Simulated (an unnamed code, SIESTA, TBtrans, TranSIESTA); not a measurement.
# Transport through Al(111) with the stacking steps - + - + -, part 2 of 4

Aim: how much does the transmission of Al(111) with the stacking steps - + - + - hang on the level of theory, and what does each level cost? The current runs along the third cell vector; the first and last atoms are layers of the leads.

SIESTA 5.4.2, TranSIESTA 5.4.2, TBtrans 5.4.2 and the unnamed code; PBE, numerical atomic orbitals (DZP), PseudoDojo norm-conserving files converted to PSML; other levels are named step by step (the session's first sound run).

So far. Step 2 (One principal layer of the lead): SIESTA lists orbital radii in bohr. The longest on the lead's atoms, 7.97 bohr, is 4.22 Å, so two such orbitals overlap up to 8.43 Å; the nearest atoms of layers two apart are 9.47 Å apart. The projectors of the pseudopotentials let the Hamiltonian reach a little farther than the overlap. Step 3 (Self-consistent junction, 0 V, case PBE, DZP): The open region is not held to a fixed charge; it ends 4.2e-4 electron over neutrality, which is small.

## 4. T(E) at 0 V, case PBE, DZP

This step: PBE, numerical atomic orbitals (DZP), PseudoDojo norm-conserving files converted to PSML; open system by non-equilibrium Green functions (TBtrans 5.4.2).

T(E) comes from the Green function of the saved Hamiltonian with both leads attached, energy by energy.

TBT.fdf reads:

```
TS.Voltage 0 eV
%block TBT.k
  18 0 0 0.0
  0 18 0 0.0
  0 0 1 0.0
%endblock TBT.k
%block TBT.Contour.line
  from -1.02 eV to 1.02 eV
  delta 0.04 eV
  method mid-rule
%endblock TBT.Contour.line
TBT.T.Bulk true
TBT.DOS.Gf true
TBT.T.Eig 0
TBT.Elecs.Eta 0.0001 eV
%include DEV.fdf
```

On the command line:

```console
OMP_NUM_THREADS=1 mpirun -n 4 tbtrans TBT.fdf > dzp.tbt0.out
```

Numbers of over 12 decimals in the logs are rounded to 6 here.

What it wrote:

```text
[set-up: chosen lines alone; mixer, timer, moment and ruler lines and repeats of a warning are left out throughout]
                           *  WELCOME TO TBtrans  *
reinit: Reading from file TBT.fdf
reinit: System Label: DEV
tbt: Number of transport k-points = 164
tbt: Electronic temperature (reference)             =  300.0000 K
tbt: No applied bias
tbt:           >> Electrodes <<
tbt: >> Left
tbt:   Chemical shift                               =    0.000000 eV
tbt:   Electronic temperature                       =  300.000000 K
tbt:   Electrode self-energy imaginary Eta          =  0.1000E-03 eV
tbt: >> Right
tbt:   Chemical shift                               =    0.000000 eV
tbt:   Electronic temperature                       =  300.000000 K
tbt:   Electrode self-energy imaginary Eta          =  0.1000E-03 eV
ts:              >> TBtrans contour <<
 Left principal cell is extending out with 384 elements:
    Atom 3 connects with atom 1
    Orbital 37 connects with orbital 11
    Hamiltonian value: |H(37,6368)|@R=2 =  0.108E-06 eV
    Overlap          :  S(37,6368)|@R=2 =   0.00
 Right principal cell is extending out with 384 elements:
    Atom 1 connects with atom 3
    Orbital 11 connects with orbital 37
    Hamiltonian value: |H(11,9826)|@R=-2 =  0.108E-06 eV
    Overlap          :  S(11,9826)|@R=-2 =   0.00
Region (12): [A]-device
  [ 4 -- 15 ]
  [ 1 -- 3 ]
  [ 4 -- 7 ]
  [ 16 -- 18 ]
  [ 12 -- 15 ]
Region (4): [TRI] device region
tbt: Estimated file size of DEV.TBT.nc: 7.573 MB
[...]
Currents (ensure entire Fermi function window):
Left -> Right, V [V] / I [A]:  0.00000     V /  0.00000     A
Left -> Right, V [V] / P [W]:  0.00000     V /  0.00000     W
```

This step gave:

- transmission at the Fermi level: 1.168
- open channels of the lead: 1.299
- conductance: 1.181 G₀
- conductance per area: 1.30e15 S/m²

One spin. Transmission against energy, zero at the Fermi level:

energy (eV), transmission and a bar from the least value:
```
   -1.000       1.06 
   -0.960       1.08 ##
   -0.880       1.10 #######
   -0.840       1.10 #######
   -0.800       1.13 ##########
   -0.720       1.15 ###############
   -0.680       1.15 ##############
   -0.640       1.12 #########
   -0.560       1.11 #######
   -0.520       1.11 ########
   -0.440       1.11 ########
   -0.400       1.11 ########
   -0.360       1.11 ########
   -0.280       1.12 #########
   -0.240       1.10 ######
   -0.200       1.10 ######
   -0.120       1.17 ##################
   -0.080       1.19 #####################
   -0.040       1.19 #####################
    0.000       1.17 #################
    0.040       1.17 #################
    0.080       1.22 ##########################
    0.120       1.21 ########################
    0.200       1.20 #######################
    0.240       1.22 #########################
    0.280       1.23 ###########################
    0.320       1.24 #############################
    0.360       1.23 ############################
    0.400       1.21 #######################
    0.440       1.25 ##############################
    0.520       1.24 #############################
    0.560       1.25 ##############################
    0.640       1.23 ###########################
    0.680       1.21 #######################
    0.720       1.18 ##################
    0.800       1.20 #######################
    0.840       1.21 ########################
    0.880       1.23 ##########################
    0.920       1.23 ###########################
    0.960       1.22 #########################
    1.000       1.22 #########################
```

At the mean Fermi level; k in fractions of b1, b2. Transmission by k, the first 40 of 164 rows:

```csv
k1,k2,weight,t
-0.4444,6.92e-18,0.006173,0.9981
-0.3889,-4.27e-18,0.006173,1.998
-0.3333,5.19e-18,0.006173,0.7974
-0.2778,-6.00e-18,0.006173,0.9992
-0.2222,3.46e-18,0.006173,0.9999
-0.1667,2.59e-18,0.006173,0.9999
-0.1111,1.73e-18,0.006173,0.9999
-0.05556,8.65e-19,0.006173,0.9999
0,0,0.003086,0.9999
0.5,-1.21e-17,0.003086,1.679
-0.4444,0.05556,0.006173,1.714
-0.3889,0.05556,0.006173,1.924
-0.3333,0.05556,0.006173,1.645
-0.2778,0.05556,0.006173,0.9356
-0.2222,0.05556,0.006173,0.9998
-0.1667,0.05556,0.006173,0.9999
-0.1111,0.05556,0.006173,0.9999
-0.05556,0.05556,0.006173,0.9999
0,0.05556,0.006173,0.9999
0.05556,0.05556,0.006173,0.9999
0.1111,0.05556,0.006173,0.9999
0.1667,0.05556,0.006173,0.9999
0.2222,0.05556,0.006173,0.9999
0.2778,0.05556,0.006173,0.9998
0.3333,0.05556,0.006173,0.9354
0.3889,0.05556,0.006173,1.645
0.4444,0.05556,0.006173,1.924
0.5,0.05556,0.006173,1.714
-0.4444,0.1111,0.006173,1.798
-0.3889,0.1111,0.006173,0.9884
-0.3333,0.1111,0.006173,1.943
-0.2778,0.1111,0.006173,0.9966
-0.2222,0.1111,0.006173,0.9997
-0.1667,0.1111,0.006173,0.9999
-0.1111,0.1111,0.006173,0.9999
-0.05556,0.1111,0.006173,0.9999
0,0.1111,0.006173,0.9999
0.05556,0.1111,0.006173,0.9999
0.1111,0.1111,0.006173,0.9999
0.1667,0.1111,0.006173,0.9999
```

Mulliken DOS an atom, one spin over height of the atomic layer and energy from the Fermi level.

Ten even steps from '0' (0.14 states/eV) to '9' (1.20 states/eV), each cell a mean:
```
000000000010
101111110111
000000000000
000000000000
000000000000
000000000000
000000000000
368966986432
000000000000
000000000000
000000000000
000000000000
000000000000
000000000000
000000000000
000000000000
000000000000
000000000000
000000000000
000000000000
000000000000
012111121100
```
Columns: height of the atomic layer (Å) from 8.16 to 33.8; rows upwards: energy from the Fermi level (eV) from -1 to 1.

One spin. Table of open channels of the lead by energy, zero at the Fermi level:

```csv
energy (eV),open channels of the lead
-1.000,1.24
-0.960,1.21
-0.880,1.21
-0.840,1.24
-0.800,1.24
-0.720,1.28
-0.680,1.28
-0.640,1.24
-0.560,1.24
-0.520,1.24
-0.440,1.28
-0.400,1.28
-0.360,1.24
-0.280,1.32
-0.240,1.28
-0.200,1.26
-0.120,1.37
-0.080,1.37
-0.040,1.37
0.000,1.30
0.040,1.30
0.080,1.37
0.120,1.37
0.200,1.43
0.240,1.43
0.280,1.43
0.360,1.45
0.400,1.45
0.440,1.48
0.520,1.48
0.560,1.48
0.640,1.48
0.680,1.48
0.720,1.45
0.800,1.48
0.840,1.52
0.880,1.60
0.960,1.54
1.000,1.54
```

One spin; device region. Density of states, device against energy, zero at the Fermi level; read off at these points:

energy (eV), density of states, device (states/eV) and a bar:
```
   -1.000        1.8 
   -0.960        5.6 ######
   -0.920        2.1 #
   -0.880        1.9 
   -0.800        2.4 #
   -0.720        2.8 ##
   -0.640        2.1 #
   -0.600        2.1 
   -0.520        2.7 ##
   -0.440        2.5 #
   -0.360        2.0 
   -0.320        2.1 
   -0.240        2.2 #
   -0.160        2.6 #
   -0.120        2.4 #
   -0.040        2.6 #
    0.000        2.1 #
    0.040        2.1 #
    0.120        2.2 #
    0.160        3.0 ##
    0.240        2.1 #
    0.320       20.0 ##############################
    0.360        2.1 
    0.440        2.2 #
    0.520        2.6 #
    0.600        2.2 #
    0.640        2.2 #
    0.720        2.4 #
    0.800        2.3 #
    0.840        4.0 ####
    0.880        2.8 ##
    0.920        2.7 ##
    1.000        2.6 #
```

The conductance is 1.18 G0. By hand: With G0 = 2e²/h = 77.48 µS, G = 1.18 × 77.48 µS = 91.5 µS, a resistance of 10.9 kΩ a cell. Per area that is a resistance of 7.7e-4 Ω µm², or 0.0863 fΩ m² once the contact resistance of the lead's 1.330 channels (thermal mean) is taken off.

## 5. The same cell by plane waves

This step: PBE, plane waves with PAW; transmission by layers (unnamed code).

Plane waves have no basis tied to the atoms, so this run checks the orbital bases from outside. It uses PAW potentials and a periodic cell whose end atoms stand for the leads. Level: PBE, plane waves with PAW; transmission by layers.

input.yaml reads:

```yaml
crystal:
  lattice:
    - [2.856711396, 0.0, 0.0]
    - [1.428355698, 2.4739846402, 0.0]
    - [0.0, 0.0, 41.9849115755]
  atoms:
    - { symbol: Al, position: [0.0, 0.0, 0.0277777778] }
    - { symbol: Al, position: [0.333333333, 0.333333333, 0.0833333333] }
    - { symbol: Al, position: [0.666666667, 0.666666667, 0.1388888889] }
    - { symbol: Al, position: [0.0, 0.0, 0.1944444444] }
    - { symbol: Al, position: [0.333333333, 0.333333333, 0.25] }
    - { symbol: Al, position: [0.666666667, 0.666666667, 0.3055555556] }
    - { symbol: Al, position: [0.333333333, 0.333333333, 0.3611111111] }
    - { symbol: Al, position: [0.666666667, 0.666666667, 0.4166666667] }
    - { symbol: Al, position: [0.333333333, 0.333333333, 0.4722222222] }
    - { symbol: Al, position: [0.666666667, 0.666666667, 0.5277777778] }
    - { symbol: Al, position: [0.333333333, 0.333333333, 0.5833333333] }
    - { symbol: Al, position: [0.666666667, 0.666666667, 0.6388888889] }
    - { symbol: Al, position: [0.0, 0.0, 0.6944444444] }
    - { symbol: Al, position: [0.333333333, 0.333333333, 0.75] }
    - { symbol: Al, position: [0.666666667, 0.666666667, 0.8055555556] }
    - { symbol: Al, position: [0.0, 0.0, 0.8611111111] }
    - { symbol: Al, position: [0.333333333, 0.333333333, 0.9166666667] }
    - { symbol: Al, position: [0.666666667, 0.666666667, 0.9722222222] }
kpoints:
  mp_grid: { grid: [10, 10, 1] }
hamiltonian:
  xc: pbe
scf:
  occupations: { method: fermi_dirac, width: 0.05 }
output:
  transmission: { leads: [[0, 3]], e_range: [-1.0, 1.0], de: 0.04, kmesh: [18, 18] }
  write_potential: true
  write_density: true
  volumetric_format: npy
```

On the command line:

```console
dft run input.yaml --threads 4 --pin off --max-ram 8192MiB --backend cpu --events-out ev --progress --plain --runs-dir out
```

What it wrote:

```text
Engine: dft, aarch64-unknown-linux-gnu
Pseudopotentials: kind: paw
Pseudopotential: Al, paw, valence charge 3, recommended cutoff 420 eV (normal), Al.paw
Functional definition: PBE
  parameter kappa = 0.804
  parameter beta = 0.066725
  exchange = pbe_x(kappa = kappa, mu = beta*pi^2/3)
  correlation = pbe_c(beta = beta)
Crystal: 18 atoms, lattice volume = 296.727 Å³
Basis set: ecut = 420 eV, 5829 PW (Γ)
Bands: 45, of which v1, the nominal top of the filled ones, is band 27 counted from 1 (26 counted from 0)
Symmetry: 12 space group operations
Space group: P-3m1 (ITA 164), of the structure as read, at distance tolerance 6.7e-5 Å
k-points: 14 of 100
Non-local potential: Al, projectors of the file, l = 0: 2, l = 1: 2, l = 2: 1
PAW form: soft (Blöchl's): semilocal exchange-correlation on the pseudo side does not see the compensation charge
PAW one-centre angular grid: Al, 110 points (default); XC on 64 Gauss nodes
Initial density: superposition of atomic densities (neutral atoms: chi_scale 0, normalization atom), corrected by the library's trained network
Initial wavefunctions: pseudopotential atomic-orbital guess
Functional: x = pbe(κ = 0.804, μ = 0.219515), c = pbe(β = 0.066725)
SCF iter   1: F=—  HF=-9674.839924 eV  |F-HF|=—  |Δ(HF+E_count)|=         —  Δρ=3.16e-3  dr2=8.80e0  ethr=1.77e-3  ⟨swp⟩=7.9  Hψ=3297  notcnv=0  defer=32
preconditioner: auto → Kerker (q_TF=auto, 2.054 Å⁻¹)  [metal: Δε(μ)=0.045 eV  Ē_g=7.353 eV  σ=0.050 eV  W_gap=0.22  n_scr=26 (ndim 8)  ℏωp=15.8 eV  f_vac=0.000  D(μ)=9.48/eV (n_scr^D=32)]
SCF iter   2: F=—  HF=-9674.803439 eV  |F-HF|=—  |Δ(HF+E_count)|=   3.65e-2  Δρ=1.48e-3  dr2=1.72e0  ethr=1.77e-3  ⟨swp⟩=1.1  Hψ=746  notcnv=0  defer=32
SCF iter   3: F=—  HF=-9674.794173 eV  |F-HF|=—  |Δ(HF+E_count)|=   9.27e-3  Δρ=2.42e-4  dr2=1.12e-3  ethr=1.77e-3  ⟨swp⟩=1.0  Hψ=531  notcnv=0  defer=32
SCF iter   4: F=—  HF=-9674.794065 eV  |F-HF|=—  |Δ(HF+E_count)|=   1.08e-4  Δρ=5.43e-5  dr2=1.05e-3  ethr=2.08e-6  ⟨swp⟩=1.1  Hψ=537  notcnv=0  defer=42
SCF iter   5: F=—  HF=-9674.794058 eV  |F-HF|=—  |Δ(HF+E_count)|=   7.23e-6  Δρ=1.89e-5  dr2=5.52e-5  ethr=1.95e-6  ⟨swp⟩=1.0  Hψ=531  notcnv=0  defer=42
SCF iter   6: F=—  HF=-9674.794079 eV  |F-HF|=—  |Δ(HF+E_count)|=   2.12e-5  Δρ=5.37e-6  dr2=2.84e-7  ethr=1.02e-7  ⟨swp⟩=1.0  Hψ=581  notcnv=0  defer=47
SCF iter   7: F=-9674.794079 eV  HF=-9674.794079 eV  |F-HF|=6.51e-8  |Δ(HF+E_count)|=   1.31e-8  Δρ=1.68e-6  dr2=7.01e-8  ethr=1.85e-10  ⟨swp⟩=17.8  Hψ=2819  notcnv=0
SCF 1 converged in 7 iterations: F = -9674.794079 eV  dr2 = 7.01e-8
  greatest PAW one-centre occupation: 0.454 electrons in one spin orbital (limit 2), on the Al atom at site 9 (counted from 0), in its partial waves of l = 0
transmission: 200 of 1961 steps passed
transmission: 396 of 1961 steps passed
[...]
transmission: 1961 of 1961 steps passed
SCF converged after 7 iterations
Free energy (F): -9674.794079 eV
Harris-Foulkes:  -9674.794079 eV  (|F-HF|=6.51e-8)
Internal energy: -9674.707838 eV  (E = F + TS)
E sigma→0 (E₀):  -9674.750958 eV
Entropy (-TS):   -0.086241 eV (-4.791 meV/atom)
Fermi energy:    8.025590 eV
--- Per-component energies (eV) ---
  E_band       = 190.874816
  E_kinetic    = 409.887744
  E_local      = 178.440920  (includes V_loc(G=0)·N_el)
  E_nonlocal   = 186.101959
  E_hartree    = 1.804652
  E_xc         = -715.267572
  E_vxc        = -521.309234  (∫ρ·V_xc dr)
  E_paw        = -8412.016869  (= ΣΔE_a)
  E_vpaw       = -65.855765  (= ΣTr[D̂ρ^β])
  E_aug_tail   = -0.000040  (compensation charges beyond the density's cutoff)
  E_ewald      = -1323.658631
  E_smearing   = -0.086241  (= −TS)
  E_closure    = 0.000000  (closes the sum)
  Σ components = -9674.794079   (vs F -9674.794079, Δ=0.00e0)
--- Band table (eV; the first three rows and the last of 14) ---
  k-point 0: bands = [... 23 lower, 8.4473, 8.4476, 10.3764, 10.3774, 12.4259, 12.4276, 14.5785, 14.5789, ... 14 higher]
  k-point 1: bands = [... 23 lower, 8.6598, 8.6636, 10.5744, 10.5834, 12.5910, 12.6153, 14.6221, 14.7156, ... 14 higher]
  k-point 2: bands = [... 23 lower, 9.2277, 9.3005, 10.8656, 11.1688, 11.7143, 11.8415, 11.8626, 12.0334, ... 14 higher]
  k-point 13: bands = [... 23 lower, 6.0678, 6.2291, 6.2383, 6.2399, 6.5019, 6.5499, 6.6993, 6.7417, ... 14 higher]
--- Transmission ---
  basis      : 61 plane waves across, 53 finite elements along
  points     : 37, standing for a mesh of 18 x 18
  energies   : 51 from -1.000000 to 1.000000 eV about the Fermi level, 0.040000 eV apart; the leads are filled to 0.000000 eV, and channels, transmission and decay are at 0.000000 eV
  crystal 0  : Al3, at the sites [0, 3], period 6.9975 Å, over 32.65 Å; its Hamiltonian steps by up to 10.4 meV
    offset         : up to 0.0000 Å between an atom of the period and one for which it stands
    channels       : 1.299383e0 a spin
    conductance    : none, the energies end too early or step too widely for 300 K: set another output.transmission.e_range or a lower de, or, where they end at an eighth of basis.ecutwfc, a higher one
    slowest decay  : 0.0884 /Å at (-0.3333, 0.3333)
  junction   : crystal 0 to crystal 0, -0.70 to 34.29 Å
    transmission   : 1.177484e0 a spin
    conductance    : none, the energies end too early or step too widely for 300 K: set another output.transmission.e_range or a lower de, or, where they end at an eighth of basis.ecutwfc, a higher one
```

Wall time 35 s (4 threads); peak memory 0.71 GiB; 2.2 min of CPU time.

Numbers from this step:

```yaml
free_energy: -9674.7941 eV
transmission_at_the_fermi_level: 1.177
```

One spin. Table of transmission by energy, zero at the Fermi level:

```csv
energy (eV),transmission
-1.000,1.07
-0.920,1.10
-0.880,1.11
-0.800,1.13
-0.720,1.16
-0.640,1.12
-0.600,1.11
-0.520,1.11
-0.440,1.12
-0.360,1.11
-0.320,1.13
-0.240,1.11
-0.160,1.16
-0.120,1.18
-0.040,1.21
0.000,1.18
0.040,1.18
0.080,1.22
0.120,1.20
0.160,1.21
0.240,1.23
0.320,1.25
0.360,1.25
0.440,1.25
0.480,1.25
0.520,1.23
0.560,1.26
0.600,1.25
0.640,1.22
0.720,1.19
0.800,1.21
0.880,1.25
0.920,1.24
1.000,1.24
```

One spin. Open channels of the lead against energy, zero at the Fermi level:

```csv
energy (eV),open channels of the lead
-1.000,1.24
-0.920,1.21
-0.880,1.21
-0.800,1.24
-0.720,1.28
-0.640,1.24
-0.600,1.24
-0.520,1.26
-0.440,1.24
-0.360,1.24
-0.320,1.35
-0.240,1.28
-0.160,1.34
-0.120,1.37
-0.040,1.37
0.000,1.30
0.040,1.30
0.120,1.37
0.160,1.43
0.240,1.43
0.320,1.45
0.360,1.48
0.440,1.48
0.520,1.45
0.600,1.48
0.640,1.48
0.720,1.45
0.800,1.52
0.880,1.60
0.920,1.60
1.000,1.54
```

The transmission at the Fermi level is 1.18.

At the Fermi level the transmission is 1.18.

(Continued in part 3 of 4.)

[Logs are printed without paths, hosts, clocks, repeated set-up lines and the standing remarks that a program may print on its own settings, such as how far it seeks lower states.]

[Hosts, paths, dates, database ids (printed as entryN), source tags and the programs' standing remarks are cut or masked in the printed files.]

[The hand estimate by Mott's formula is printed only where it lies within 25 % of the full integral.]
